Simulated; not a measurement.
**Al(110) / 4.5 Å vacuum / Pt(110) under bias**

Do two unlike metals across vacuum rectify? Test case: Al(110) / 4.5 Å vacuum / Pt(110).

Method: plane-wave DFT, PBE, PAW files; density and current solved under bias between two reservoirs (Landauer), atoms on ideal sites.

## Step 1: The starting structure

The cell holds 35 atoms: 17 Al and 18 Pt. Cell: a = 2.862 Å, b = 4.048 Å, c = 63.524 Å, α = 90.0°, β = 90.0°, γ = 90.0°. It derives from Al and Pt. Regions: left lead, 17 atoms (17 Al); right lead, 18 atoms (18 Pt). Vacuum lies along c.

## Step 2: Under bias

The density is solved on a 7×5 mesh with one point along the slab's normal, since vacuum closes the cell; the transmission takes a finer 14×10 mesh, because tunnelling weighs small parts of the zone. The current is taken at 300 K, and the energy step of 0.036 eV resolves that Fermi function; the density is filled with the wider smearing of 0.1 eV, which the coarser mesh needs. The outer part of each lead acts as a reservoir. Both signs of the bias are run because the two electrodes differ.

The input, input.yaml:

```yaml
crystal:
  lattice:
    - [2.862347037, 0.0, 0.0]
    - [0.0, 4.04797, 0.0]
    - [0.0, 0.0, 63.5238987982]
  atoms:
    - { symbol: Al, position: [0.0, 0.0, 0.1101947477] }
    - { symbol: Al, position: [0.5, 0.5, 0.1327244341] }
    - { symbol: Al, position: [0.0, 0.0, 0.1552541205] }
    - { symbol: Al, position: [0.5, 0.5, 0.1777838069] }
    - { symbol: Al, position: [0.0, 0.0, 0.2003134933] }
    - { symbol: Al, position: [0.5, 0.5, 0.2228431797] }
    - { symbol: Al, position: [0.0, 0.0, 0.2453728661] }
    - { symbol: Al, position: [0.5, 0.5, 0.2679025525] }
    - { symbol: Al, position: [0.0, 0.0, 0.2904322388] }
    - { symbol: Al, position: [0.5, 0.5, 0.3129619252] }
    - { symbol: Al, position: [0.0, 0.0, 0.3354916116] }
    - { symbol: Al, position: [0.5, 0.5, 0.358021298] }
    - { symbol: Al, position: [0.0, 0.0, 0.3805509844] }
    - { symbol: Al, position: [0.5, 0.5, 0.4030806708] }
    - { symbol: Al, position: [0.0, 0.0, 0.4256103572] }
    - { symbol: Al, position: [0.5, 0.5, 0.4481400436] }
    - { symbol: Al, position: [0.0, 0.0, 0.47066973] }
    - { symbol: Pt, position: [0.0, 0.0, 0.5415092107] }
    - { symbol: Pt, position: [0.5, 0.5, 0.5619972131] }
    - { symbol: Pt, position: [0.0, 0.0, 0.5824852156] }
    - { symbol: Pt, position: [0.5, 0.5, 0.602973218] }
    - { symbol: Pt, position: [0.0, 0.0, 0.6234612205] }
    - { symbol: Pt, position: [0.5, 0.5, 0.6439492229] }
    - { symbol: Pt, position: [0.0, 0.0, 0.6644372254] }
    - { symbol: Pt, position: [0.5, 0.5, 0.6849252278] }
    - { symbol: Pt, position: [0.0, 0.0, 0.7054132303] }
    - { symbol: Pt, position: [0.5, 0.5, 0.7259012327] }
    - { symbol: Pt, position: [0.0, 0.0, 0.7463892352] }
    - { symbol: Pt, position: [0.5, 0.5, 0.7668772376] }
    - { symbol: Pt, position: [0.0, 0.0, 0.7873652401] }
    - { symbol: Pt, position: [0.5, 0.5, 0.8078532425] }
    - { symbol: Pt, position: [0.0, 0.0, 0.828341245] }
    - { symbol: Pt, position: [0.5, 0.5, 0.8488292474] }
    - { symbol: Pt, position: [0.0, 0.0, 0.8693172499] }
    - { symbol: Pt, position: [0.5, 0.5, 0.8898052523] }
kpoints:
  mp_grid: { grid: [7, 5, 1] }
hamiltonian:
  xc: pbe
scf:
  occupations: { method: fermi_dirac, width: 0.1 }
  max_iter: 80
output:
  current_voltage:
    leads: [[7, 9], [25, 27]]
    bias: [0.3, -0.3, 0.6, -0.6]
    kmesh: [14, 10]
    de: 0.036
    electrode_ends: [16, 17]
  write_potential: true
  write_density: true
  volumetric_format: npy
  elf: true
```

Run with:

```sh
$ dft run input.yaml --threads 4 --pin off --max-ram 15360MiB --backend cpu --events-out ev --progress --plain --runs-dir out
```

Numbers of over 12 decimals in the logs are rounded to 6 here.

The log of the run:

```text
Engine: dft, x86_64-unknown-linux-gnu
Pseudopotentials: kind: paw
Pseudopotential: Al, paw, valence charge 3, recommended cutoff 420 eV (normal), Al.paw
Pseudopotential: Pt, paw, valence charge 18, recommended cutoff 420 eV (normal), Pt.paw
Functional definition: PBE
  parameter kappa = 0.804
  parameter beta = 0.066725
  exchange = pbe_x(kappa = kappa, mu = beta*pi^2/3)
  correlation = pbe_c(beta = beta)
Crystal: 35 atoms, lattice volume = 736.032 Å³
Basis set: ecut = 420 eV, 14449 PW (Γ)
Bands: 225, of which v1, the nominal top of the filled ones, is band 188 counted from 1 (187 counted from 0)
Symmetry: 4 space group operations
Space group: Pmm2 (ITA 25), of the structure as read, at distance tolerance 9.0e-5 Å
k-points: 12 of 35
Non-local potential: Al, projectors of the file, l = 0: 2, l = 1: 2, l = 2: 1
Non-local potential: Pt, projectors of the file, l = 0: 3, l = 1: 2, l = 2: 2, l = 3: 1
PAW form: soft (Blöchl's): semilocal exchange-correlation on the pseudo side does not see the compensation charge
PAW one-centre angular grid: Al, 110 points (default); XC on 64 Gauss nodes
PAW one-centre angular grid: Pt, 590 points (default); XC on 64 Gauss nodes
Initial density: superposition of atomic densities (neutral atoms: chi_scale 0, normalization atom), corrected by the library's trained network
Initial wavefunctions: pseudopotential atomic-orbital guess
Functional: x = pbe(κ = 0.804, μ = 0.219515), c = pbe(β = 0.066725)
SCF iter   1: F=—  HF=-234548.192675 eV  |F-HF|=—  |Δ(HF+E_count)|=         —  Δρ=1.70e-2  dr2=6.44e2  ethr=1.77e-3  ⟨swp⟩=7.6  Hψ=11067  notcnv=0  defer=71
preconditioner: auto → LDOS  [metal: Δε(μ)=0.011 eV  Ē_g=6.181 eV  σ=0.100 eV  W_gap=0.03  n_scr=168 (ndim 8)  ℏωp=20.8 eV  f_vac=0.204  D(μ)=30.25/eV (n_scr^D=246)  β→1.0]
SCF iter   2: F=—  HF=-234547.043130 eV  |F-HF|=—  |Δ(HF+E_count)|=    1.15e0  Δρ=4.17e-3  dr2=5.15e0  ethr=1.77e-3  ⟨swp⟩=1.7  Hψ=3127  notcnv=0  defer=82
SCF iter   3: F=—  HF=-234547.037190 eV  |F-HF|=—  |Δ(HF+E_count)|=   5.94e-3  Δρ=1.02e-3  dr2=2.91e-2  ethr=1.37e-3  ⟨swp⟩=1.5  Hψ=2633  notcnv=0  defer=87
SCF iter   4: F=—  HF=-234547.036734 eV  |F-HF|=—  |Δ(HF+E_count)|=   4.55e-4  Δρ=3.95e-4  dr2=4.24e-3  ethr=7.76e-6  ⟨swp⟩=2.0  Hψ=3924  notcnv=0  defer=101
SCF iter   5: F=—  HF=-234547.036452 eV  |F-HF|=—  |Δ(HF+E_count)|=   2.82e-4  Δρ=1.45e-4  dr2=4.50e-4  ethr=1.13e-6  ⟨swp⟩=2.0  Hψ=3964  notcnv=0  defer=101
SCF iter   6: F=—  HF=-234547.036367 eV  |F-HF|=—  |Δ(HF+E_count)|=   8.53e-5  Δρ=7.23e-5  dr2=1.06e-4  ethr=1.20e-7  ⟨swp⟩=2.9  Hψ=4375  notcnv=0  defer=101
SCF iter   7: F=—  HF=-234547.036360 eV  |F-HF|=—  |Δ(HF+E_count)|=   7.23e-6  Δρ=3.85e-5  dr2=2.83e-5  ethr=2.84e-8  ⟨swp⟩=1.4  Hψ=3001  notcnv=0  defer=101
SCF iter   8: F=—  HF=-234547.037303 eV  |F-HF|=—  |Δ(HF+E_count)|=   9.43e-4  Δρ=1.36e-5  dr2=2.92e-6  ethr=7.53e-9  ⟨swp⟩=1.8  Hψ=3291  notcnv=0  defer=94
SCF iter   9: F=—  HF=-234547.037303 eV  |F-HF|=—  |Δ(HF+E_count)|=   7.37e-8  Δρ=4.49e-6  dr2=5.31e-7  ethr=7.78e-10  ⟨swp⟩=2.0  Hψ=3987  notcnv=0  defer=94
SCF iter  10: F=-234547.037303 eV  HF=-234547.037303 eV  |F-HF|=7.21e-8  |Δ(HF+E_count)|=   3.20e-9  Δρ=2.02e-6  dr2=8.29e-8  ethr=2.67e-11  ⟨swp⟩=15.1  Hψ=9197  notcnv=0
SCF 1 converged in 10 iterations: F = -234547.037303 eV  dr2 = 8.29e-8
  greatest PAW one-centre occupation: 1.000 electrons in one spin orbital (limit 2), on the Pt atom at site 30 (counted from 0), in its partial waves of l = 0
bias +0 V, iteration  1: dr2 3.46e-1 eV, mean Fermi level 10.5153 eV
bias +0 V, iteration  2: dr2 1.44e-2 eV, mean Fermi level 10.5122 eV
bias +0 V, iteration  3: dr2 1.28e-3 eV, mean Fermi level 10.5136 eV
bias +0 V, iteration  4: dr2 2.17e-4 eV, mean Fermi level 10.5134 eV
bias +0 V, iteration  5: dr2 4.45e-5 eV, mean Fermi level 10.5133 eV
bias +0 V, iteration  6: dr2 3.54e-6 eV, mean Fermi level 10.5133 eV
bias +0 V, iteration  7: dr2 5.57e-7 eV, mean Fermi level 10.5132 eV
bias +0 V, iteration  8: dr2 1.53e-7 eV, mean Fermi level 10.5132 eV
bias +0 V, iteration  9: dr2 2.32e-8 eV, mean Fermi level 10.5133 eV
bias +0.3 V, iteration  1: dr2 1.59e2 eV, mean Fermi level 10.5989 eV
bias +0.3 V, iteration  2: dr2 7.66e0 eV, mean Fermi level 10.5347 eV
bias +0.3 V, iteration  3: dr2 1.46e-1 eV, mean Fermi level 10.5158 eV
bias +0.3 V, iteration  4: dr2 2.25e-3 eV, mean Fermi level 10.5132 eV
bias +0.3 V, iteration  5: dr2 1.26e-4 eV, mean Fermi level 10.5128 eV
bias +0.3 V, iteration  6: dr2 4.06e-5 eV, mean Fermi level 10.5133 eV
bias +0.3 V, iteration  7: dr2 2.03e-6 eV, mean Fermi level 10.5132 eV
bias +0.3 V, iteration  8: dr2 2.39e-7 eV, mean Fermi level 10.5132 eV
bias +0.3 V, iteration  9: dr2 3.60e-8 eV, mean Fermi level 10.5132 eV
bias -0.3 V, iteration  1: dr2 3.32e-2 eV, mean Fermi level 10.5143 eV
bias -0.3 V, iteration  2: dr2 7.55e-4 eV, mean Fermi level 10.5130 eV
bias -0.3 V, iteration  3: dr2 1.96e-4 eV, mean Fermi level 10.5137 eV
bias -0.3 V, iteration  4: dr2 7.16e-6 eV, mean Fermi level 10.5137 eV
bias -0.3 V, iteration  5: dr2 9.88e-7 eV, mean Fermi level 10.5137 eV
bias -0.3 V, iteration  6: dr2 2.35e-7 eV, mean Fermi level 10.5137 eV
bias -0.3 V, iteration  7: dr2 3.46e-8 eV, mean Fermi level 10.5137 eV
bias +0.6 V, iteration  1: dr2 1.80e-1 eV, mean Fermi level 10.5129 eV
bias +0.6 V, iteration  2: dr2 2.76e-2 eV, mean Fermi level 10.5130 eV
bias +0.6 V, iteration  3: dr2 2.84e-4 eV, mean Fermi level 10.5119 eV
bias +0.6 V, iteration  4: dr2 2.75e-5 eV, mean Fermi level 10.5122 eV
bias +0.6 V, iteration  5: dr2 3.44e-6 eV, mean Fermi level 10.5124 eV
bias +0.6 V, iteration  6: dr2 2.37e-7 eV, mean Fermi level 10.5124 eV
bias +0.6 V, iteration  7: dr2 4.86e-8 eV, mean Fermi level 10.5124 eV
bias -0.6 V, iteration  1: dr2 2.93e-1 eV, mean Fermi level 10.5174 eV
bias -0.6 V, iteration  2: dr2 2.09e-2 eV, mean Fermi level 10.5144 eV
bias -0.6 V, iteration  3: dr2 2.46e-3 eV, mean Fermi level 10.5155 eV
bias -0.6 V, iteration  4: dr2 2.86e-4 eV, mean Fermi level 10.5151 eV
bias -0.6 V, iteration  5: dr2 1.43e-5 eV, mean Fermi level 10.5150 eV
bias -0.6 V, iteration  6: dr2 8.20e-6 eV, mean Fermi level 10.5150 eV
bias -0.6 V, iteration  7: dr2 6.65e-7 eV, mean Fermi level 10.5150 eV
bias -0.6 V, iteration  8: dr2 4.54e-8 eV, mean Fermi level 10.5150 eV
transmission: 172 of 1680 steps passed
transmission: 339 of 1680 steps passed
[...]
transmission: 1680 of 1680 steps passed
WARN: The output density's exchange-correlation potential varies sharply where the density is thin. Do not read a vacuum level from v_tot or v_xc, or from such a field of the output density. On a cell that repeats whose density bears no net charge and no dipole along the vacuum's axis use v_es (v_loc + v_h of the components); under efield.dipole_correction with no amplitude use v_es + v_field, which holds any externa [...]
SCF converged after 10 iterations
Free energy (F): -234547.037303 eV
Harris-Foulkes:  -234547.037303 eV  (|F-HF|=7.21e-8)
Internal energy: -234545.908796 eV  (E = F + TS)
E sigma→0 (E₀):  -234546.473049 eV
Entropy (-TS):   -1.128507 eV (-32.243 meV/atom)
Fermi energy:    10.510749 eV
--- Per-component energies (eV) ---
  E_band       = -6124.319513
  E_kinetic    = 11866.799529
  E_local      = -2679504.056266  (includes V_loc(G=0)·N_el)
  E_nonlocal   = 3777.414699
  E_hartree    = 1334465.868016
  E_xc         = -5383.715013
  E_vxc        = -5938.081750  (∫ρ·V_xc dr)
  E_paw        = -178118.672629  (= ΣΔE_a)
  E_vpaw       = -5257.913190  (= ΣTr[D̂ρ^β])
  E_aug_tail   = 0.003753  (compensation charges beyond the density's cutoff)
  E_ewald      = 1278350.449116
  E_smearing   = -1.128507  (= −TS)
  E_closure    = -0.000000  (closes the sum)
  Σ components = -234547.037303   (vs F -234547.037303, Δ=0.00e0)
--- Band table (eV; the first three rows and the last of 12) ---
  k-point 0: bands = [... 184 lower, 10.1653, 10.2397, 10.3364, 10.3735, 10.4511, 10.5604, 10.6821, 10.6876, ... 33 higher]
  k-point 1: bands = [... 184 lower, 10.2204, 10.3458, 10.4662, 10.4941, 10.6089, 10.6373, 10.6513, 10.6579, ... 33 higher]
  k-point 2: bands = [... 184 lower, 10.1344, 10.1516, 10.1750, 10.2097, 10.2366, 10.2414, 10.2766, 10.3028, ... 33 higher]
  k-point 11: bands = [... 184 lower, 10.1975, 10.2231, 10.2315, 10.3094, 10.3922, 10.3979, 10.5357, 10.5649, ... 33 higher]
--- Current–voltage curve ---
  leads      : [7, 9] from 7.00 to 29.90 and [25, 27] from 34.40 to 56.52 Å, reservoirs outside 21.57 and 42.44
  electrodes : end at 29.90 and 34.40 Å
  density    : 265 bands, filled at a thermal energy of 1.000e-1 eV; current at 300 K
  bias (V)   current (A)   every other point   every other energy   edges, levels   drop (V)   electrons moved   misfit (meV)   iterations
        +0      0.0000e0            0.0000e0             0.0000e0        0.0000e0     +0.000            0.00e0           42.1   9
      +0.3     4.8270e-6           4.2558e-6            4.8215e-6       7.3540e-8     +0.283           7.44e-3           44.8   9
      -0.3    -5.0875e-6          -5.6464e-6           -5.1096e-6       1.1902e-7     -0.279          -7.22e-3           40.5   7
      +0.6     8.6114e-6           7.2334e-6            8.5992e-6       2.7002e-8     +0.573           1.53e-2           45.9   7
      -0.6    -9.3645e-6          -1.0289e-5           -9.3533e-6       1.3999e-7     -0.557          -1.44e-2           39.2   8
  At 0 V the conductance is 1.8719e-5 S, 1.6155e14 S/m².
```

Elapsed: 20 min, on 4 threads of Intel Xeon Platinum 8375C at 2.90GHz (Ice Lake), shared host; peak memory 5.2 GiB; 71 min of CPU time.

This step gave:

```yaml
free_energy: -234547.0373 eV
energy_at_zero_smearing: -234546.4730 eV
fermi_energy: 10.51 eV
conductance_at_0_v: 1.62e14 S/m²
conductance_at_0_v_per_cell: 0.2416 G₀
current_at_0p3_v: 4.83e-6 A
voltage_drop_at_0p3_v: 0.2833 V
current_at_minus_0p3_v: -5.09e-6 A
voltage_drop_at_minus_0p3_v: -0.2785 V
current_at_0p6_v: 8.61e-6 A
voltage_drop_at_0p6_v: 0.5726 V
current_at_minus_0p6_v: -9.36e-6 A
voltage_drop_at_minus_0p6_v: -0.5572 V
cell_area: 11.59 Å²
i_v_at_the_lowest_positive_bias_per_cell: 0.2077 G₀
```

Cell area 11.587 Å². Current through one cell, I against bias:

```tsv
bias (V)	current through one cell, I (μA)
-0.600	-9.36
-0.300	-5.09
0.000	0
0.300	4.83
0.600	8.61
```

Curves for up to five of the biases; the window between the two Fermi levels is ±V/2. Table of transmission per spin, zone mean by energy, zero at the mean Fermi level; read off at these points:

```tsv
energy (eV)	0 V	0.3 V	-0.3 V	0.6 V	-0.6 V
-0.576	-	-	-	0.165	0.145
-0.540	-	-	-	0.168	0.147
-0.468	-	-	-	0.157	0.169
-0.432	-	0.157	0.145	0.173	0.156
-0.396	-	0.162	0.158	0.163	0.157
-0.360	-	0.153	0.159	0.185	0.178
-0.288	0.168	0.178	0.178	0.178	0.186
-0.252	0.179	0.175	0.204	0.186	0.199
-0.216	0.174	0.196	0.187	0.175	0.201
-0.144	0.213	0.183	0.250	0.170	0.203
-0.108	0.218	0.198	0.215	0.180	0.194
-0.072	0.224	0.196	0.205	0.178	0.181
-0.036	0.231	0.210	0.216	0.165	0.194
0.000	0.251	0.201	0.234	0.175	0.202
0.036	0.237	0.224	0.207	0.167	0.185
0.072	0.234	0.211	0.240	0.176	0.183
0.108	0.237	0.215	0.218	0.180	0.191
0.144	0.216	0.231	0.214	0.181	0.214
0.216	0.213	0.200	0.198	0.202	0.236
0.252	0.206	0.200	0.212	0.225	0.206
0.288	0.194	0.194	0.208	0.214	0.212
0.360	-	0.205	0.196	0.193	0.222
0.396	-	0.193	0.187	0.198	0.249
0.432	-	0.170	0.186	0.195	0.240
0.468	-	-	-	0.201	0.232
0.540	-	-	-	0.199	0.209
0.576	-	-	-	0.176	0.231
```

Open channels of the leads at 0 V, zone mean against energy, zero at the Fermi level:

```tsv
energy (eV)	channels left	channels right
-0.288	2.08	3.29
-0.252	2.11	3.16
-0.216	2.15	3.13
-0.180	2.09	3.22
-0.144	2.09	3.26
-0.108	2.11	3.14
-0.072	2.11	3.17
-0.036	2.19	3.24
0.000	2.22	3.2
0.036	2.22	3.11
0.072	2.34	3.04
0.108	2.31	2.81
0.144	2.38	2.72
0.180	2.34	2.69
0.216	2.34	2.48
0.252	2.31	2.31
0.288	2.19	2.24
```

Hartree potential energy less that at 0 V, planar mean against z:

```tsv
z (Å)	0.3 V (eV)	-0.3 V (eV)	0.6 V (eV)	-0.6 V (eV)
0.0	0.00153	-0.00746	0.00348	-0.0139
2.5	0.0685	-0.0766	0.138	-0.153
5.0	0.132	-0.139	0.265	-0.279
7.5	0.148	-0.145	0.297	-0.290
10.0	0.147	-0.144	0.295	-0.288
12.5	0.146	-0.145	0.291	-0.290
15.0	0.144	-0.144	0.288	-0.287
17.5	0.142	-0.139	0.286	-0.277
20.0	0.139	-0.134	0.281	-0.266
22.5	0.138	-0.135	0.280	-0.271
25.0	0.137	-0.134	0.278	-0.268
27.5	0.135	-0.132	0.274	-0.265
30.0	0.135	-0.130	0.274	-0.260
32.5	-0.0478	0.0434	-0.0944	0.0821
35.0	-0.141	0.139	-0.286	0.275
37.5	-0.145	0.145	-0.293	0.288
40.0	-0.144	0.143	-0.291	0.286
42.5	-0.143	0.142	-0.291	0.284
45.0	-0.145	0.143	-0.293	0.289
47.5	-0.147	0.147	-0.295	0.295
50.0	-0.148	0.149	-0.297	0.298
52.5	-0.149	0.150	-0.299	0.300
55.0	-0.149	0.150	-0.300	0.301
57.5	-0.146	0.148	-0.294	0.297
60.0	-0.0919	0.0906	-0.184	0.183
62.5	-0.0258	0.0210	-0.0513	0.0434
```

Electrostatic potential energy in the ca plane at fractional y = 0.000, with atoms of Al and Pt within 0.2 Å of it. With pseudopotentials it is smooth inside the atoms' cores, unlike the true potential.

Values in eV, 5 rows by 16 columns, each cell a mean:
```
 -3   6  -2  -3   8  -3  -3  11  14  -2 -56  -7 -28 -47   3 -51
  2  11   6   3  11   5   4  13  15  11  -5  10   4  -2  11  -4
  9  12  11   9  12  10  10  14  15  14  10  13  11  10  13  10
 -3  10   3  -2  10   1   0  13  15   8 -22   5  -5 -16   9 -19
  0   5  -2  -1   7  -2  -2  11  14  -6 -63 -12 -35 -54   0 -59
```
Columns run along c (16.0 Å, from fractional 0.38 to 0.63 of the cell; values clipped at the 3rd and 97th percentile), rows up along a (2.9 Å). Atoms in or near the plane, at fractional coordinates: Al at (0.38, 0.00), Al at (0.43, 0.00), Al at (0.47, 0.00), Pt at (0.54, 0.00), Pt at (0.58, 0.00), Pt at (0.62, 0.00).

Valence density in the ca plane at fractional y = 0.000, with atoms of Al and Pt within 0.2 Å of it. It is the smooth field of the valence electrons, not physical close to the nuclei.

Ten steps, logarithmic in the rise over the least value, from '0' (0 e/Å³) to '9' (11 e/Å³), each cell a mean:
```
01122221011222111111000002589985347998534799
11111121112111111111000001367764236776423578
22111112221111122211000001234432223444222344
22111111221111122211000000122221112222211223
22111112221111122211000000123322122333212233
22211112222111122211000001356653234665322466
11121221111211111111000002478874347897534689
00122221001222110111000002589985358998634799
```
Columns run along c (16.0 Å, from fractional 0.38 to 0.63 of the cell), rows up along a (2.9 Å). Atoms in or near the plane, at fractional coordinates: Al at (0.38, 0.00), Al at (0.43, 0.00), Al at (0.47, 0.00), Pt at (0.54, 0.00), Pt at (0.58, 0.00), Pt at (0.62, 0.00).

ELF in the ca plane at fractional y = 0.000, with atoms of Al and Pt within 0.2 Å of it. It is the smooth field of the valence electrons, not physical close to the nuclei.

Ten even steps from '0' (0.04) to '9' (0.85), each cell a mean:
```
00266650003766302169830012477764336777433577
22455553225544433699730012356653225665322466
66543356665433468998620012333322112333211233
76532246664322468998510001233221112222111122
76532346765322469998510002233221112222111222
45544455445544456899720012345432223554222355
00365651004655411389830012467763236776333577
21167740212776306259840012477764336777433677
```
Columns run along c (16.0 Å, from fractional 0.38 to 0.63 of the cell), rows up along a (2.9 Å). Atoms in or near the plane, at fractional coordinates: Al at (0.38, 0.00), Al at (0.43, 0.00), Al at (0.47, 0.00), Pt at (0.54, 0.00), Pt at (0.58, 0.00), Pt at (0.62, 0.00).

The biased cycles converged, and the potential of a lead differs from one period to the next by at most 46 meV, within some hundredths of an eV as wanted.

By hand: at 0.6 V the transmission averages 0.185 per spin between −V/2 and V/2, so I ≈ G0 T V = 7.748×10⁻⁵ S × 0.185 × 0.6 V = 8.6e-6 A, against 8.6e-6 A from the program's sum.

## Step 3: Slope of the curve

This step: plane-wave DFT, PBE, PAW files; density and current solved under bias between two reservoirs (Landauer), differences of the sweep.

The dI/dV by differences by bias:

```tsv
bias (V)	dI/dV by differences (G0 a cell)
-0.450	0.184
-0.150	0.219
0.150	0.208
0.450	0.163
```

Rectification, by row:

```tsv
|V| (V)	I(+V) / |I(-V)|
0.3	0.9488
0.6	0.9196
```

## Step 4: Results

```json
{
 "conductance at 0 V": "1.6e14 S/m²",
 "current density at -0.6 V": "-8.08e13 A/m²",
 "current density at -0.3 V": "-4.39e13 A/m²",
 "current density at 0.3 V": "4.17e13 A/m²",
 "current density at 0.6 V": "7.43e13 A/m²",
 "voltage drop at 0.6 V": "0.573 V"
}
```

What this shows: The junction passes 7.4e13 A/m² at 0.6 V and has a conductance of 1.6e14 S/m² at 0 V. With 0.24 G0 per surface cell the junction lies between tunnelling and contact. 95.4 % of the bias falls between the cuts in the two leads at 0.6 V, the rest at the reservoirs. From 0.3 to 0.6 V in size, I/V changes by a factor of 0.89 on the positive branch (near linear) and 0.92 on the negative one (near linear). At ±0.6 V the current is 1.1 times larger when the upper lead has the higher Fermi level, and the half mesh gives the same sense (1.4). On every other k-point the current differs by up to 16 % (at 0.6 V), so the mesh isn't converged. Spin-orbit coupling is left out, which matters for Pt. Pt(110) is stretched by 3.2 % in plane to fit Al(110), at its own atomic volume.

[Logs are printed without paths, hosts, clocks, repeated set-up lines and the standing remarks that a program may print on its own settings, such as how far it seeks lower states.]

[Hosts, paths, dates, database ids (printed as entryN), source tags and the programs' standing remarks are cut or masked in the printed files.]
